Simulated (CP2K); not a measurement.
# Core excitations of 2-methylthiazole, part 2 of 3

Where do the core excitations of 2-methylthiazole lie (C K edge), and which settings decide that?

CP2K 2026.2; core excitations of 2-methylthiazole by linear-response TDDFT with core-valence separation.

So far. Step 2 (Geometry): The optimisation converged. Bond lengths (Å): C1–C2 1.496, C2–N3 1.314, C2–S6 1.750, N3–C4 1.377, C4–C5 1.372, C5–S6 1.718, C–H 1.085 to 1.099.

**4. GW2X correction, C K edge**

Level of this step: core excitations by linear-response TDDFT with core-valence separation, all-electron GAPW, PBEh(45%), GW2X correction of the core level (CP2K).

Changed: GW2X switched on. The orbitals of the earlier run with this functional and basis are copied in, so most of the SCF is skipped.

run.inp

```
&GLOBAL
  PROJECT mol
  RUN_TYPE ENERGY
  PRINT_LEVEL LOW
  PREFERRED_DIAG_LIBRARY SCALAPACK
&END GLOBAL
&FORCE_EVAL
  &DFT
    BASIS_SET_FILE_NAME EMSL_BASIS_SETS
    POTENTIAL_FILE_NAME POTENTIAL
    AUTO_BASIS RI_XAS MEDIUM
    CHARGE 0
    &MGRID
      CUTOFF 300
      REL_CUTOFF 50
      NGRIDS 5
    &END MGRID
    &QS
      METHOD GAPW
    &END QS
    &POISSON
      PERIODIC NONE
      PSOLVER WAVELET
    &END POISSON
    &SCF
      SCF_GUESS RESTART
      EPS_SCF 1.0E-07
      MAX_SCF 60
    &END SCF
    &XC
      &XC_FUNCTIONAL
        &HYB_GGA_XC_PBEH
          _BETA 0.45
        &END HYB_GGA_XC_PBEH
      &END XC_FUNCTIONAL
      &HF
        FRACTION 0.45
        &MEMORY
          MAX_MEMORY 4800
        &END MEMORY
      &END HF
    &END XC
    &XAS_TDP
      &DONOR_STATES
        DEFINE_EXCITED BY_INDEX
        ATOM_LIST 1 2 4 5
        STATE_TYPES 1s 1s 1s 1s
        N_SEARCH 10
        LOCALIZE
      &END DONOR_STATES
      TAMM_DANCOFF T
      N_EXCITED 30
      GRID C 150 200
      &KERNEL
        RI_REGION 3
        &XC_FUNCTIONAL
          &HYB_GGA_XC_PBEH
            _BETA 0.45
          &END HYB_GGA_XC_PBEH
        &END XC_FUNCTIONAL
        &EXACT_EXCHANGE
          FRACTION 0.45
        &END EXACT_EXCHANGE
      &END KERNEL
      &GW2X
      &END GW2X
    &END XAS_TDP
    &LOCALIZE
    &END LOCALIZE
  &END DFT
  &SUBSYS
    &CELL
      ABC 14 14 14
      PERIODIC NONE
    &END CELL
    &TOPOLOGY
      &CENTER_COORDINATES
      &END CENTER_COORDINATES
    &END TOPOLOGY
    &COORD
      C     1.961940    0.013594    0.125668
      C     0.469396    0.025440    0.021007
      N    -0.314377   -0.921380    0.484379
      C    -1.638537   -0.635797    0.236723
      C    -1.883085    0.541303   -0.424291
      S    -0.395250    1.334848   -0.753481
      H     2.267997   -0.909669    0.630628
      H     2.335094    0.871102    0.703053
      H     2.436590    0.048029   -0.864857
      H    -2.404783   -1.334295    0.566225
      H    -2.834987    0.966825   -0.725056
    &END COORD
    &KIND C
      BASIS_SET aug-cc-pVDZ
      POTENTIAL ALL
    &END KIND
    &KIND N
      BASIS_SET aug-cc-pVDZ
      POTENTIAL ALL
    &END KIND
    &KIND S
      BASIS_SET aug-cc-pVDZ
      POTENTIAL ALL
    &END KIND
    &KIND H
      BASIS_SET aug-cc-pVDZ
      POTENTIAL ALL
    &END KIND
  &END SUBSYS
&END FORCE_EVAL
```

On the command line:

```bash
> OMP_NUM_THREADS=2 cp2k.psmp -i run.inp -o run.out
```

Numbers of over 12 decimals in the logs are rounded to 6 here.

Log:

```text
 [... SCF ...]
 Total energy:                                              -608.060925
 [...]
  # Start of calculations for donor state of type 1s for atom   2 of kind C
    The following localized MO(s) have been associated with the donor state(s)
    based on the overlap with the components of a minimal STO basis:
                                             Spin   MO index     overlap(sum)
                                                1          3          0.99259
    The next best overlap for spin 1 is 0.00000 for MO with index    1
    Mulliken population analysis retricted to the associated MO(s) yields:
                                                  Spin  MO index     charge
                                                     1         3      0.992
    - GW2X correction for donor MO with spin  1 and MO index    3:
                             iteration                convergence (eV)
                                     1                       11.587305
                                     2                        2.518834
                                     3                        0.044373
                                     4                        0.000012
      Final GW2X shift for this donor MO (eV):   4.950000
    Calculations done:
    First singlet XAS excitation energy (eV):                287.278893
    Ionization potentials for XPS (GW2X):                    292.981073
  # Start of calculations for donor state of type 1s for atom   4 of kind C
    The following localized MO(s) have been associated with the donor state(s)
    based on the overlap with the components of a minimal STO basis:
                                             Spin   MO index     overlap(sum)
                                                1          5          0.98980
    The next best overlap for spin 1 is 0.00000 for MO with index    1
    Mulliken population analysis retricted to the associated MO(s) yields:
                                                  Spin  MO index     charge
                                                     1         5      0.989
    - GW2X correction for donor MO with spin  1 and MO index    5:
                             iteration                convergence (eV)
[...]
Final GW2X shift for this donor MO (eV):   5.583425
    Calculations done:
    First singlet XAS excitation energy (eV):                287.769839
    Ionization potentials for XPS (GW2X):                    292.444000
  # Computing the RI 3-center Exchange integrals for batch    2(/   2) of 2 atoms of kind: C
  # Start of calculations for donor state of type 1s for atom   1 of kind C
    The following localized MO(s) have been associated with the donor state(s)
    based on the overlap with the components of a minimal STO basis:
                                             Spin   MO index     overlap(sum)
                                                1          6          0.99090
    The next best overlap for spin 1 is 0.00000 for MO with index    1
    Mulliken population analysis retricted to the associated MO(s) yields:
                                                  Spin  MO index     charge
                                                     1         6      0.991
    - GW2X correction for donor MO with spin  1 and MO index    6:
                             iteration                convergence (eV)
[...]
Final GW2X shift for this donor MO (eV):   6.289470
    Calculations done:
    First singlet XAS excitation energy (eV):                289.581244
    Ionization potentials for XPS (GW2X):                    292.540467
  # Start of calculations for donor state of type 1s for atom   5 of kind C
    The following localized MO(s) have been associated with the donor state(s)
    based on the overlap with the components of a minimal STO basis:
                                             Spin   MO index     overlap(sum)
                                                1          4          0.98681
    The next best overlap for spin 1 is 0.00000 for MO with index    1
    Mulliken population analysis retricted to the associated MO(s) yields:
                                                  Spin  MO index     charge
                                                     1         4      0.986
    - GW2X correction for donor MO with spin  1 and MO index    4:
                             iteration                convergence (eV)
[...]
3                        0.043708
                                     4                        0.000012
      Final GW2X shift for this donor MO (eV):   5.223294
    Calculations done:
    First singlet XAS excitation energy (eV):                287.120692
    Ionization potentials for XPS (GW2X):                    292.096676
  !===========================================================================!
  !     End of TDDFPT driven X-rays absorption spectroscopy calculations      !
  !===========================================================================!
 ENERGY| Total FORCE_EVAL ( QS ) energy [hartree]           -606.361429
```

It took 36 s on 2 threads of Arm Neoverse V2, shared host; peak memory 2.3 GiB; 62 s of CPU time.

The closing ENERGY line (-606.361 Ha) differs from the SCF total energy (-608.061 Ha); it is printed after the GW2X step and isn't used here.

Against PBEh(45%) in aug-cc-pVDZ, the leading lines move by +6.29 eV (C1, to 291.16), +4.95 eV (C2, to 287.28), +5.58 eV (C4, to 287.77) and +5.22 eV (C5, to 287.12).

| atom | GW2X shift (eV) | core ionisation energy (eV) | leading line (eV) | term value (eV) |
| --- | --- | --- | --- | --- |
| C1 | 6.29 | 292.54 | 291.16 | 1.38 |
| C2 | 4.95 | 292.98 | 287.28 | 5.70 |
| C4 | 5.58 | 292.44 | 287.77 | 4.67 |
| C5 | 5.22 | 292.10 | 287.12 | 4.98 |

**5. Another functional, C K edge**

Changed: functional from PBEh(45%) to PBE.

run.inp

```
&GLOBAL
  PROJECT mol
  RUN_TYPE ENERGY
  PRINT_LEVEL LOW
  PREFERRED_DIAG_LIBRARY SCALAPACK
&END GLOBAL
&FORCE_EVAL
  &DFT
    BASIS_SET_FILE_NAME EMSL_BASIS_SETS
    POTENTIAL_FILE_NAME POTENTIAL
    AUTO_BASIS RI_XAS MEDIUM
    CHARGE 0
    &MGRID
      CUTOFF 300
      REL_CUTOFF 50
      NGRIDS 5
    &END MGRID
    &QS
      METHOD GAPW
    &END QS
    &POISSON
      PERIODIC NONE
      PSOLVER WAVELET
    &END POISSON
    &SCF
      SCF_GUESS ATOMIC
      EPS_SCF 1.0E-07
      MAX_SCF 60
    &END SCF
    &XC
      &XC_FUNCTIONAL
        &PBE
        &END PBE
      &END XC_FUNCTIONAL
    &END XC
    &XAS_TDP
      &DONOR_STATES
        DEFINE_EXCITED BY_INDEX
        ATOM_LIST 1 2 4 5
        STATE_TYPES 1s 1s 1s 1s
        N_SEARCH 10
        LOCALIZE
      &END DONOR_STATES
      TAMM_DANCOFF T
      N_EXCITED 30
      GRID C 150 200
      &KERNEL
        RI_REGION 3
        &XC_FUNCTIONAL
          &PBE
          &END PBE
        &END XC_FUNCTIONAL
      &END KERNEL
    &END XAS_TDP
    &LOCALIZE
    &END LOCALIZE
  &END DFT
  &SUBSYS
    &CELL
      ABC 14 14 14
      PERIODIC NONE
    &END CELL
    &TOPOLOGY
      &CENTER_COORDINATES
      &END CENTER_COORDINATES
    &END TOPOLOGY
    &COORD
      C     1.961940    0.013594    0.125668
      C     0.469396    0.025440    0.021007
      N    -0.314377   -0.921380    0.484379
      C    -1.638537   -0.635797    0.236723
      C    -1.883085    0.541303   -0.424291
      S    -0.395250    1.334848   -0.753481
      H     2.267997   -0.909669    0.630628
      H     2.335094    0.871102    0.703053
      H     2.436590    0.048029   -0.864857
      H    -2.404783   -1.334295    0.566225
      H    -2.834987    0.966825   -0.725056
    &END COORD
    &KIND C
      BASIS_SET aug-cc-pVDZ
      POTENTIAL ALL
    &END KIND
    &KIND N
      BASIS_SET aug-cc-pVDZ
      POTENTIAL ALL
    &END KIND
    &KIND S
      BASIS_SET aug-cc-pVDZ
      POTENTIAL ALL
    &END KIND
    &KIND H
      BASIS_SET aug-cc-pVDZ
      POTENTIAL ALL
    &END KIND
  &END SUBSYS
&END FORCE_EVAL
```

Log:

```text
 [... SCF ...]
 Total energy:                                              -607.971462
 [...]
  # Start of calculations for donor state of type 1s for atom   2 of kind C
    The following localized MO(s) have been associated with the donor state(s)
    based on the overlap with the components of a minimal STO basis:
                                             Spin   MO index     overlap(sum)
                                                1          3          0.98939
[...]
Mulliken population analysis retricted to the associated MO(s) yields:
                                                  Spin  MO index     charge
                                                     1         4      0.979
    Calculations done:
    First singlet XAS excitation energy (eV):                268.655043
  !===========================================================================!
  !     End of TDDFPT driven X-rays absorption spectroscopy calculations      !
  !===========================================================================!
 ENERGY| Total FORCE_EVAL ( QS ) energy [hartree]           -607.971462
```

The job ended after 63 s (2 threads; peak memory 1.5 GiB; 1.7 min of CPU time).

Against PBEh(45%) in aug-cc-pVDZ, the leading lines move by -12.67 eV (C2, to 269.66) and -13.25 eV (C5, to 268.65); the strength of C2's goes from 0.0587 to 0.0250. For C1 and C4 the rule picks another line of the list in the two runs, so no shift is given. The next line of C2 over the strength cut lies 0.96 eV higher, against 2.79.

**6. Another basis, C K edge**

Changed: basis from aug-cc-pVDZ to pc-1.

run.inp

```
&GLOBAL
  PROJECT mol
  RUN_TYPE ENERGY
  PRINT_LEVEL LOW
  PREFERRED_DIAG_LIBRARY SCALAPACK
&END GLOBAL
&FORCE_EVAL
  &DFT
    BASIS_SET_FILE_NAME EMSL_BASIS_SETS
    POTENTIAL_FILE_NAME POTENTIAL
    AUTO_BASIS RI_XAS MEDIUM
    CHARGE 0
    &MGRID
      CUTOFF 300
      REL_CUTOFF 50
      NGRIDS 5
    &END MGRID
    &QS
      METHOD GAPW
    &END QS
    &POISSON
      PERIODIC NONE
      PSOLVER WAVELET
    &END POISSON
    &SCF
      SCF_GUESS ATOMIC
      EPS_SCF 1.0E-07
      MAX_SCF 60
    &END SCF
    &XC
      &XC_FUNCTIONAL
        &HYB_GGA_XC_PBEH
          _BETA 0.45
        &END HYB_GGA_XC_PBEH
      &END XC_FUNCTIONAL
      &HF
        FRACTION 0.45
        &MEMORY
          MAX_MEMORY 4800
        &END MEMORY
      &END HF
    &END XC
    &XAS_TDP
      &DONOR_STATES
        DEFINE_EXCITED BY_INDEX
        ATOM_LIST 1 2 4 5
        STATE_TYPES 1s 1s 1s 1s
        N_SEARCH 10
        LOCALIZE
      &END DONOR_STATES
      TAMM_DANCOFF T
      N_EXCITED 30
      GRID C 150 200
      &KERNEL
        RI_REGION 3
        &XC_FUNCTIONAL
          &HYB_GGA_XC_PBEH
            _BETA 0.45
          &END HYB_GGA_XC_PBEH
        &END XC_FUNCTIONAL
        &EXACT_EXCHANGE
          FRACTION 0.45
        &END EXACT_EXCHANGE
      &END KERNEL
    &END XAS_TDP
    &LOCALIZE
    &END LOCALIZE
  &END DFT
  &SUBSYS
    &CELL
      ABC 14 14 14
      PERIODIC NONE
    &END CELL
    &TOPOLOGY
      &CENTER_COORDINATES
      &END CENTER_COORDINATES
    &END TOPOLOGY
    &COORD
      C     1.961940    0.013594    0.125668
      C     0.469396    0.025440    0.021007
      N    -0.314377   -0.921380    0.484379
      C    -1.638537   -0.635797    0.236723
      C    -1.883085    0.541303   -0.424291
      S    -0.395250    1.334848   -0.753481
      H     2.267997   -0.909669    0.630628
      H     2.335094    0.871102    0.703053
      H     2.436590    0.048029   -0.864857
      H    -2.404783   -1.334295    0.566225
      H    -2.834987    0.966825   -0.725056
    &END COORD
    &KIND C
      BASIS_SET pc-1
      POTENTIAL ALL
    &END KIND
    &KIND N
      BASIS_SET pc-1
      POTENTIAL ALL
    &END KIND
    &KIND S
      BASIS_SET pc-1
      POTENTIAL ALL
    &END KIND
    &KIND H
      BASIS_SET pc-1
      POTENTIAL ALL
    &END KIND
  &END SUBSYS
&END FORCE_EVAL
```

Log:

```text
 [... SCF ...]
 Total energy:                                              -607.974777
 [...]
  # Start of calculations for donor state of type 1s for atom   2 of kind C
    The following localized MO(s) have been associated with the donor state(s)
    based on the overlap with the components of a minimal STO basis:
                                             Spin   MO index     overlap(sum)
                                                1          3          0.99860
[...]
Mulliken population analysis retricted to the associated MO(s) yields:
                                                  Spin  MO index     charge
                                                     1         4      0.999
    Calculations done:
    First singlet XAS excitation energy (eV):                281.495115
  !===========================================================================!
  !     End of TDDFPT driven X-rays absorption spectroscopy calculations      !
  !===========================================================================!
 ENERGY| Total FORCE_EVAL ( QS ) energy [hartree]           -607.974777
```

The job ended after 50 s (2 threads; peak memory 1.6 GiB).

Against PBEh(45%) in aug-cc-pVDZ, the leading lines move by +0.29 eV (C1, to 285.16), -0.40 eV (C2, to 281.93), -0.37 eV (C4, to 281.82) and -0.40 eV (C5, to 281.50); the strength of C1's goes from 0.0127 to 0.0164.

| atom | energy (eV) | states | strength, one atom |
| --- | --- | --- | --- |
| C1 (bonded to C and 3 H) | 284.41 | 1 | 0.0137 |
|  | 285.16 | 1 | 0.0164 |
|  | 285.42 | 1 | 0.0158 |
|  | 285.49 | 1 | 0.0428 |
| C2 (bonded to C, N and S) | 281.93 | 1 | 0.0623 |
|  | 284.75 | 1 | 0.0430 |
|  | 287.25 | 1 | 0.0059 |
|  | 287.90 | 1 | 0.0019 |
| C4 (bonded to C, N and H) | 281.82 | 1 | 0.0521 |
|  | 284.13 | 1 | 0.0095 |
|  | 285.09 | 1 | 0.0118 |
|  | 285.80 | 1 | 0.0200 |
| C5 (bonded to C, S and H) | 281.50 | 1 | 0.0506 |
|  | 283.75 | 1 | 0.0373 |
|  | 285.32 | 1 | 0.0021 |
|  | 285.39 | 1 | 0.0216 |

(Continued in part 3 of 3.)

[Banner, clock and machine lines of the logs are left out without a mark of their own.]

[Logs are printed without paths, hosts, clocks, repeated set-up lines and the standing remarks that a program may print on its own settings, such as how far it seeks lower states.]

[Hosts, paths, dates, database ids (printed as entryN), source tags and the programs' standing remarks are cut or masked in the printed files.]
